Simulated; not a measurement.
# Interface layers in HfN/SiC/NbN, part 4 of 8

The clean HfN/SiC/NbN junction against two with a changed interface. The lower electrode is HfN rock salt(111), the upper one NbN rock salt(111); the barrier is SiC wurtzite(0001) (whole bilayers). In the first transport cell, after relaxation, the nearest pair of electrode and barrier is N–C at 3.60 Å, at a slant, too long for a bond, at the lower face and Nb–C at 2.54 Å, along the normal, at the upper one. A gap without bonds adds to the barrier. Added layers are forced onto the same net, whatever their own spacing. All share a net of side 3.203 Å, which strains the lower electrode by +0.0 %, the upper one by +2.5 % and the barrier by +3.7 %, against typed lattice constants near PBE's. The first steps treat the bulk electrodes alone.

PBE DFT, plane waves, PAW files (the session's first sound run).

So far. Step 4 (Relaxing the interfaces, 16 atoms): The largest force component on a free atom ends at 0.025 eV/Å. At one or more of this run's solves the program warned of density in the dipole ramp over its bound, where dipole, forces and levels can be off.

**5. T(E) of the junction, inserted clean, atomic planes in the barrier 8**

This step: PBE DFT, plane waves, PAW files; ballistic transmission by layer matching between semi-infinite leads.

System of this step: HfN/SiC/NbN. The cell holds 38 atoms: 15 N, 7 Hf, 4 C, 4 Si and 8 Nb. Its edges and angles: a = 3.203 Å, b = 3.203 Å, c = 62.268 Å, α = 90.0°, β = 90.0°, γ = 120.0°. Regions: left electrode, 15 atoms (8 N and 7 Hf); barrier, 8 atoms (4 C and 4 Si); right electrode, 15 atoms (8 Nb and 7 N). Vacuum lies along c.

The relaxed core is set between ideal electrode layers (this cell holds 8 atomic planes between the electrodes; where that differs from the relaxed slab, whole periods were copied in or cut out without a new relaxation), which the solver continues as semi-infinite leads. A wide energy window on a coarse mesh (12×12) shows where the Fermi level lies against the barrier's bands; the projected density of states shows how far the metals' states reach in.

input.yaml

```yaml
crystal:
  lattice:
    - [3.203, 0.0, 0.0]
    - [-1.6015, 2.7738793683, 0.0]
    - [0.0, 0.0, 62.2680206292]
  atoms:
    - { symbol: "N", position: [0.66666667, 0.33333333, 0.1124172557] }
    - { symbol: Hf, position: [0.0, 0.0, 0.1335767208] }
    - { symbol: "N", position: [0.33333333, 0.66666667, 0.1547361858] }
    - { symbol: Hf, position: [0.66666667, 0.33333333, 0.1758956509] }
    - { symbol: "N", position: [0.0, 0.0, 0.1970551159] }
    - { symbol: Hf, position: [0.33333333, 0.66666667, 0.218214581] }
    - { symbol: "N", position: [0.66666667, 0.33333333, 0.239374046] }
    - { symbol: Hf, position: [0.0, 0.0, 0.260533511] }
    - { symbol: "N", position: [0.33333333, 0.66666667, 0.2816929761] }
    - { symbol: Hf, position: [0.66666667, 0.33333333, 0.3028524411] }
    - { symbol: "N", position: [0.0, 0.0, 0.3240119062] }
    - { symbol: Hf, position: [0.33333333, 0.66666667, 0.3451713712] }
    - { symbol: "N", position: [0.66666667, 0.33333333, 0.3663308362] }
    - { symbol: Hf, position: [0.0, 0.0, 0.3874903013] }
    - { symbol: "N", position: [0.33333333, 0.66666667, 0.4006173804] }
    - { symbol: C, position: [0.66666667, 0.33333333, 0.4503129606] }
    - { symbol: Si, position: [0.0, 0.0, 0.4550519719] }
    - { symbol: C, position: [0.0, 0.0, 0.4877541854] }
    - { symbol: Si, position: [0.66666667, 0.33333333, 0.4955187027] }
    - { symbol: C, position: [0.66666667, 0.33333333, 0.5273786995] }
    - { symbol: Si, position: [0.0, 0.0, 0.5359364973] }
    - { symbol: C, position: [0.0, 0.0, 0.5677222557] }
    - { symbol: Si, position: [0.66666667, 0.33333333, 0.5764588294] }
    - { symbol: Nb, position: [0.0, 0.0, 0.6085598122] }
    - { symbol: "N", position: [0.33333333, 0.66666667, 0.6283037759] }
    - { symbol: Nb, position: [0.66666667, 0.33333333, 0.648248312] }
    - { symbol: "N", position: [0.0, 0.0, 0.668192848] }
    - { symbol: Nb, position: [0.33333333, 0.66666667, 0.688137384] }
    - { symbol: "N", position: [0.66666667, 0.33333333, 0.70808192] }
    - { symbol: Nb, position: [0.0, 0.0, 0.7280264561] }
    - { symbol: "N", position: [0.33333333, 0.66666667, 0.7479709921] }
    - { symbol: Nb, position: [0.66666667, 0.33333333, 0.7679155281] }
    - { symbol: "N", position: [0.0, 0.0, 0.7878600641] }
    - { symbol: Nb, position: [0.33333333, 0.66666667, 0.8078046002] }
    - { symbol: "N", position: [0.66666667, 0.33333333, 0.8277491362] }
    - { symbol: Nb, position: [0.0, 0.0, 0.8476936722] }
    - { symbol: "N", position: [0.33333333, 0.66666667, 0.8676382082] }
    - { symbol: Nb, position: [0.66666667, 0.33333333, 0.8875827443] }
kpoints:
  mp_grid: { grid: [12, 12, 1] }
scf:
  occupations: { method: fermi_dirac, width: 0.1 }
  max_iter: 150
hamiltonian:
  xc: pbe
output:
  transmission:
    kmesh: [12, 12]
    e_range: [-2.5, 2.5]
    de: 0.1
    leads: [[6, 8], [30, 32]]
  dos: { projected: true, e_range: [-6, 5], de: 0.05 }
  write_potential: true
  write_density: true
  volumetric_format: npy
```

Run with:

```console
$ dft run input.yaml --threads 8 --pin off --max-ram 24576MiB --backend cpu --events-out ev --progress --plain --runs-dir out
```

Numbers of over 12 decimals in the logs are rounded to 6 here.

The program printed:

```text
[...]
Crystal: 38 atoms, lattice volume = 553.235 Å³
Basis set: ecut = 420 eV, 10973 PW (Γ)
Bands: 236, of which v1, the nominal top of the filled ones, is band 197 counted from 1 (196 counted from 0)
Symmetry: 6 space group operations
[...]
k-points: 19 of 144 (time reversal used)
[...]
SCF iter   1: F=—  HF=-155811.178427 eV  |F-HF|=—  |Δ(HF+E_count)|=         —  Δρ=3.36e-2  dr2=1.94e3  ethr=1.77e-3  ⟨swp⟩=7.7  Hψ=19995  notcnv=0  defer=4
[...]
SCF iter  17: F=-155806.751934 eV  HF=-155806.751935 eV  |F-HF|=4.11e-8  |Δ(HF+E_count)|=   1.15e-8  Δρ=2.42e-6  dr2=5.51e-8  ethr=2.54e-11  ⟨swp⟩=16.6  Hψ=19327  notcnv=0
SCF 1 converged in 17 iterations: F = -155806.751934 eV  dr2 = 5.51e-8
[...]
transmission: 121 of 1197 steps passed
transmission: 247 of 1197 steps passed
[...]
transmission: 1197 of 1197 steps passed
WARN: The output density's exchange-correlation potential varies sharply where the density is thin. Do not read a vacuum level from v_tot or v_xc, or from such a field of the output density. On a cell that repeats whose density bears no net charge and no dipole along the vacuum's axis use v_es (v_loc + v_h of the components); under efield.dipole_correction with no amplitude use v_es + v_field, which holds any externa [...]
SCF converged after 17 iterations
Free energy (F): -155806.751934 eV
[...]
Internal energy: -155806.191258 eV  (E = F + TS)
E sigma→0 (E₀):  -155806.471596 eV
Entropy (-TS):   -0.560676 eV (-14.755 meV/atom)
Fermi energy:    13.179055 eV
[...]
--- Band table (eV; the first three rows and the last of 19) ---
  k-point 0: bands = [... 193 lower, 12.5670, 12.5670, 12.7581, 12.9133, 12.9133, 13.0155, 13.0715, 13.0715, ... 35 higher]
  k-point 1: bands = [... 193 lower, 12.6312, 12.6416, 12.6954, 12.8900, 12.9158, 12.9241, 13.1699, 13.1924, ... 35 higher]
  k-point 2: bands = [... 193 lower, 12.5408, 12.8011, 12.9118, 12.9502, 12.9600, 13.0355, 13.1260, 13.3105, ... 35 higher]
  k-point 18: bands = [... 193 lower, 13.0455, 13.0938, 13.2249, 13.4246, 13.6410, 13.7536, 13.9751, 13.9835, ... 35 higher]
--- Transmission ---
  basis      : 85 plane waves across, 63 finite elements along
  points     : 19, standing for a mesh of 12 x 12
  energies   : 51 from -2.500000 to 2.500000 eV about the Fermi level, 0.100000 eV apart; the leads are filled to 0.000000 eV, and channels, transmission and decay are at 0.000000 eV
  crystal 0  : Hf1N1, at the sites [6, 8], period 2.6351 Å, over 18.45 Å; its Hamiltonian steps by up to 75.8 meV: too much for a lead, lay more layers or, if its atoms are ordered, name the step of that order
    offset         : up to 0.0000 Å between an atom of the period and one for which it stands
    channels       : 1.375000e0 a spin
    conductance    : none, the energies end too early or step too widely for 300 K: set another output.transmission.e_range or a lower de, or, where they end at an eighth of basis.ecutwfc, a higher one
    slowest decay  : 0.3106 /Å at (0.3333, 0.3333)
  crystal 1  : Nb1N1, at the sites [30, 32], period 2.4838 Å, over 17.39 Å; its Hamiltonian steps by up to 20.2 meV
[...]
channels       : 1.805556e0 a spin
[...]
junction   : crystal 0 to crystal 1, 16.08 to 45.22 Å
    transmission   : 7.856834e-2 a spin
[...]
```

The job ended after 2.2 min (8 threads of Arm Neoverse V2, shared host; peak memory 6.3 GiB; 17 min of CPU time).

Numbers from this step:

| Item | Value |
| --- | --- |
| free energy | -155806.7519 eV |
| Fermi energy | 13.18 eV |
| level to which the leads are filled | 0 eV from the Fermi level |
| transmission at the Fermi level (a spin, zone mean) | 0.07857 |
| channels of the lower lead | 1.375 |
| channels of the upper lead | 1.806 |
| potential step in the lower lead | 75.8 meV |
| potential step in the upper lead | 20.2 meV |

One spin. Transmission, zone mean against energy, zero at the Fermi level:

energy (eV), transmission, zone mean and a bar:
```
    -2.50      0.010 ###
    -2.40      0.067 ###################
    -2.30      0.029 ########
    -2.20      0.017 #####
    -2.00      0.001 
    -1.80      0.001 
    -1.60      0.001 
    -1.50      0.003 #
    -1.30      0.003 #
    -1.10      0.006 #
    -0.90      0.001 
    -0.80      0.001 
    -0.60      0.002 
    -0.40      0.017 #####
    -0.30      0.048 ##############
    -0.10      0.071 ####################
     0.00      0.079 #######################
     0.10      0.104 ##############################
     0.30      0.016 ####
     0.40      0.007 ##
     0.60      0.003 #
     0.80      0.002 #
     0.90      0.002 
     1.10      0.002 
     1.30      0.002 
     1.50      0.002 
     1.60      0.002 
     1.80      0.002 
     2.00      0.004 #
     2.20      0.003 #
     2.30      0.002 
     2.50      0.002
```

One spin. Open channels, zone mean against energy, zero at the Fermi level:

```csv
energy (eV),lower lead,upper lead
-2.50,0.271,0.729
-2.40,0.312,0.729
-2.20,0.396,0.938
-2.10,0.396,0.951
-2.00,0.396,0.951
-1.80,0.521,1.16
-1.70,0.521,1.24
-1.60,0.646,1.24
-1.40,0.729,1.33
-1.30,0.729,1.38
-1.10,0.729,1.5
-1.00,0.812,1.42
-0.90,0.812,1.42
-0.70,1.02,1.71
-0.60,1.10,1.79
-0.50,1.10,1.79
-0.30,1.21,1.88
-0.20,1.29,1.96
-0.10,1.38,1.83
0.00,1.38,1.81
0.10,1.42,1.93
0.20,1.38,2.06
0.30,1.38,1.85
0.50,1.54,2.18
0.60,1.58,2.35
0.70,1.58,2.47
0.90,1.71,2.51
1.00,1.71,2.53
1.10,1.71,2.78
1.30,1.79,2.72
1.40,1.71,2.89
1.60,1.96,2.99
1.70,1.72,3.06
1.80,1.67,3.19
2.00,1.81,2.94
2.10,2.02,2.72
2.20,1.90,2.60
2.40,2.23,2.08
2.50,2.48,1.78
```

Transmission over k1 and k2. At 0.0000 eV from the Fermi level.

Ten even steps from '0' (0.000) to '9' (0.506):
```
000330000000
000505000000
035100153000
030011100300
005019910500
000119691100
000501991050
000300111003
000035100153
000000050500
000000003300
000000000000
```
Columns: k1 (b1) from -0.5 to 0.417; rows upwards: k2 (b2) from -0.5 to 0.417.

Open channels of the lower lead over k1 and k2. At 0.0000 eV from the Fermi level.

Ten even steps from '0' (0.00) to '9' (3.00):
```
333663333333
333363333303
663366336633
366636366633
333669966333
333339993333
333366996633
333666363666
633663366336
330333336333
333333336633
333633333633
```
Columns: k1 (b1) from -0.5 to 0.417; rows upwards: k2 (b2) from -0.5 to 0.417.

Open channels of the upper lead over k1 and k2. At 0.0000 eV from the Fermi level.

Values, 12 rows by 12 columns:
```
1.00 1.00 2.00 1.00 1.00 2.00 1.00 1.00 1.00 1.00 1.00 1.00
1.00 2.00 1.00 2.00 2.00 2.00 1.00 2.00 1.00 1.00 3.00 1.00
2.00 1.00 2.00 3.00 3.00 3.00 3.00 2.00 1.00 2.00 1.00 1.00
1.00 1.00 2.00 3.00 3.00 3.00 3.00 3.00 2.00 1.00 1.00 1.00
1.00 2.00 2.00 3.00 3.00 3.00 3.00 3.00 3.00 2.00 2.00 1.00
1.00 1.00 1.00 3.00 3.00 3.00 5.00 3.00 3.00 3.00 1.00 1.00
1.00 1.00 2.00 2.00 3.00 3.00 3.00 3.00 3.00 3.00 2.00 2.00
1.00 1.00 1.00 1.00 2.00 3.00 3.00 3.00 3.00 3.00 2.00 1.00
2.00 1.00 1.00 2.00 1.00 2.00 3.00 3.00 3.00 3.00 2.00 1.00
1.00 1.00 3.00 1.00 1.00 2.00 1.00 2.00 2.00 2.00 1.00 2.00
1.00 1.00 1.00 1.00 1.00 1.00 1.00 2.00 1.00 1.00 2.00 1.00
1.00 1.00 1.00 2.00 1.00 1.00 1.00 1.00 1.00 2.00 1.00 1.00
```
Columns: k1 (b1) from -0.5 to 0.417; rows upwards: k2 (b2) from -0.5 to 0.417.

Projected DOS an atom over height of the atomic layer and energy from the Fermi level. Layers: N Hf N Hf N Hf N Hf N Hf N Hf N Hf N SiC C Si C Si C Si Nb N Nb N Nb N Nb N Nb N Nb N Nb N Nb; projections on atoms miss part of the total, and the computed bands can run out at the top of the range; a column is the mean of 3 neighbouring layers, the last of those left over.

Ten even steps from '0' (0.01 states/eV) to '9' (1.99 states/eV), each cell a mean:
```
1323000232314
0223000364738
0212000364749
0212000363549
0111000363539
0212000242437
0111010132325
6111020121318
4101000121219
3000300111217
2101800111115
2000300111113
3000031110102
0000132110001
0000411100000
0000022200000
0010122100000
2222323101000
4232512112111
4354312222231
2797212334342
2574112569883
```
Columns: height of the atomic layer (Å) from 8.32 to 55.3 (not evenly spaced); rows upwards: energy from the Fermi level (eV) from -6 to 2.9.

At the Fermi level the transmission is 0.079, as a zone mean for one spin on this coarse mesh. At the Fermi level the layers of this cell's barrier hold from 0.047 to 1.1 states an eV and atom. In the worse lead the potential repeats within 76 meV, which the program flags as too much for a lead, so G carries that doubt.

**6. Conductance, inserted clean, atomic planes in the barrier 8**

The conductance needs T(E) within ten thermal energies of the Fermi level, on steps under 1.5 kT, and a finer mesh (30×30), since the current can rest on few wavevectors.

input.yaml, as its differences from that of step 5:

```diff
@@ -53,9 +53,5 @@
   transmission:
-    kmesh: [12, 12]
-    e_range: [-2.5, 2.5]
-    de: 0.1
+    kmesh: [30, 30]
+    e_range: [-0.26, 0.27]
+    de: 0.0375
     leads: [[6, 8], [30, 32]]
-  dos: { projected: true, e_range: [-6, 5], de: 0.05 }
-  write_potential: true
-  write_density: true
-  volumetric_format: npy
```

The program printed:

```text
[...]
Crystal: 38 atoms, lattice volume = 553.235 Å³
Basis set: ecut = 420 eV, 10973 PW (Γ)
Bands: 236, of which v1, the nominal top of the filled ones, is band 197 counted from 1 (196 counted from 0)
Symmetry: 6 space group operations
[...]
k-points: 19 of 144 (time reversal used)
[...]
SCF iter   1: F=—  HF=-155811.178427 eV  |F-HF|=—  |Δ(HF+E_count)|=         —  Δρ=3.36e-2  dr2=1.94e3  ethr=1.77e-3  ⟨swp⟩=7.7  Hψ=19995  notcnv=0  defer=4
[...]
SCF iter  17: F=-155806.751934 eV  HF=-155806.751935 eV  |F-HF|=4.11e-8  |Δ(HF+E_count)|=   1.15e-8  Δρ=2.42e-6  dr2=5.51e-8  ethr=2.54e-11  ⟨swp⟩=16.6  Hψ=19327  notcnv=0
SCF 1 converged in 17 iterations: F = -155806.751934 eV  dr2 = 5.51e-8
[...]
transmission: 467 of 4641 steps passed
transmission: 934 of 4641 steps passed
[...]
transmission: 4641 of 4641 steps passed
SCF converged after 17 iterations
Free energy (F): -155806.751934 eV
[...]
Internal energy: -155806.191258 eV  (E = F + TS)
E sigma→0 (E₀):  -155806.471596 eV
Entropy (-TS):   -0.560676 eV (-14.755 meV/atom)
Fermi energy:    13.179055 eV
[...]
--- Band table (eV; the first three rows and the last of 19) ---
  k-point 0: bands = [... 193 lower, 12.5670, 12.5670, 12.7581, 12.9133, 12.9133, 13.0155, 13.0715, 13.0715, ... 35 higher]
  k-point 1: bands = [... 193 lower, 12.6312, 12.6416, 12.6954, 12.8900, 12.9158, 12.9241, 13.1699, 13.1924, ... 35 higher]
  k-point 2: bands = [... 193 lower, 12.5408, 12.8011, 12.9118, 12.9502, 12.9600, 13.0355, 13.1260, 13.3105, ... 35 higher]
  k-point 18: bands = [... 193 lower, 13.0455, 13.0938, 13.2249, 13.4246, 13.6410, 13.7536, 13.9751, 13.9835, ... 35 higher]
--- Transmission ---
  basis      : 85 plane waves across, 51 finite elements along
  points     : 91, standing for a mesh of 30 x 30
  filling    : by the input's occupations and mesh, since the crystals that have channels conduct as metals do. If one of these is a semiconductor, that mesh has misplaced its level
[...]
filled         : 26.5 meV under the level at which it is neutral
    channels       : 1.346667e0 a spin
    conductance    : 1.1792e15 S/m² at 300 K; may be off by some 0.0 % by where its bands' edges are placed, 2.5 % from the k-mesh, 0.9 % from the distance to neutral
    slowest decay  : 0.0356 /Å at (0.3333, 0.3000)
[...]
filled         : 4.9 meV under the level at which it is neutral
    channels       : 1.815556e0 a spin
[...]
slowest decay  : 0.0017 /Å at (0.2333, 0.2000)
  junction   : crystal 0 to crystal 1, 16.08 to 45.22 Å
    transmission   : 9.367005e-2 a spin
    conductance    : 8.3230e13 S/m² at 300 K (9.4465e13 on every other point, 8.0228e13 on every other energy)
    error estimate : 3.6 % from the energy spacing and 1.4 % from band edges of the leads and from resonances (wavevectors taken as independent; lower de), 10.4 % from the k-mesh, 187.9 % from the steps of its leads' Hamiltonians or their offsets (lay more layers), 0.4 % from the distance to neutral
    resistance     : 1.1279e-2 Ω µm² beyond half of each lead's own
```

Wall time 2.9 min (8 threads); peak memory 5.7 GiB.

Numbers from this step:

* transmission at the Fermi level (a spin, zone mean): 0.09367
* channels of the lower lead: 1.347
* channels of the upper lead: 1.816
* ballistic conductance of the lower lead: 1.18e15 S/m²
* ballistic conductance of the upper lead: 1.60e15 S/m²
* junction conductance: 8.32e13 S/m²
* error estimates by source, in the log's order: 3.6, 1.4, 10.4, 187.9, 0.4 %
* resistance-area product beyond the leads: 0.01128 Ω um²

One spin. The transmission, zone mean by energy, zero at the Fermi level:

```csv
energy (eV),"transmission, zone mean"
-0.260,0.0390
-0.223,0.0500
-0.185,0.0722
-0.147,0.0737
-0.110,0.0939
-0.072,0.120
-0.035,0.104
0.003,0.0937
0.040,0.0865
0.077,0.118
0.115,0.114
0.152,0.119
0.190,0.0816
0.228,0.0453
0.265,0.0246
```

One spin. The open channels, zone mean by energy, zero at the Fermi level:

```csv
energy (eV),lower lead,upper lead
-0.260,1.22,1.91
-0.223,1.23,1.91
-0.185,1.27,1.93
-0.147,1.29,1.9
-0.110,1.3,1.83
-0.072,1.3,1.80
-0.035,1.33,1.82
0.003,1.35,1.82
0.040,1.37,1.88
0.077,1.38,1.92
0.115,1.41,1.90
0.152,1.43,1.94
0.190,1.44,1.90
0.228,1.44,1.92
0.265,1.47,1.97
```

Transmission over k1 and k2. At 0.0025 eV from the Fermi level.

Ten even steps from '_' (0.000) to '@' (0.903), each cell a mean:
```
______________....__________________________________________
____________..++______++____________________________________
____________..@@..____::##..________________________________
____________..##__________**::..____________________________
____..****++--::____________::::--++**++____________________
__..__..::::..____________________..::::____..______________
______________________..____..________________..____________
____..**..__________..::....::::..__________..**..__________
______..##::________..::========::..________..@@..__________
__________++::______..::==**++++++--....______**..__________
____________--..____..--==**==--==++----______::::__________
____________..++______....==++====**==::..______----________
____________..@@__________..--++++++==::..________==++..____
____________..%%..__________..--::::::--..__________--##____
________________________________..____..____________________
________________..____..__________________________________..
______________________####**--..______________::--**####__..
________________________..____..----__________**..____..____
__________________________________--##..____..@@____________
____________________________________..##______##..__________
____________________________________________________________
____________________________________________________________
```
Columns: k1 (b1) from -0.5 to 0.467; rows upwards: k2 (b2) from -0.5 to 0.467.

G = 8.3e13 S/m² (1/G = 0.0120 Ω µm²). The largest error estimate is 188 %, from the leads' potential steps. In the worse lead the potential repeats within 76 meV, which the program flags as too much for a lead, so G carries that doubt. By hand, Landauer's formula with T at one energy: G = (e²/h) ΣT / A = 3.874e-5 S × 0.187 / 8.885 Å² = 8.2e13 S/m², with T summed over both spins. The printed value averages T over the Fermi window and is 1.0 times this.

(Continued in part 5 of 8.)

[Logs are printed without paths, hosts, clocks, repeated set-up lines and the standing remarks that a program may print on its own settings, such as how far it seeks lower states.]

[Hosts, paths, dates, database ids (printed as entryN), source tags and the programs' standing remarks are cut or masked in the printed files.]
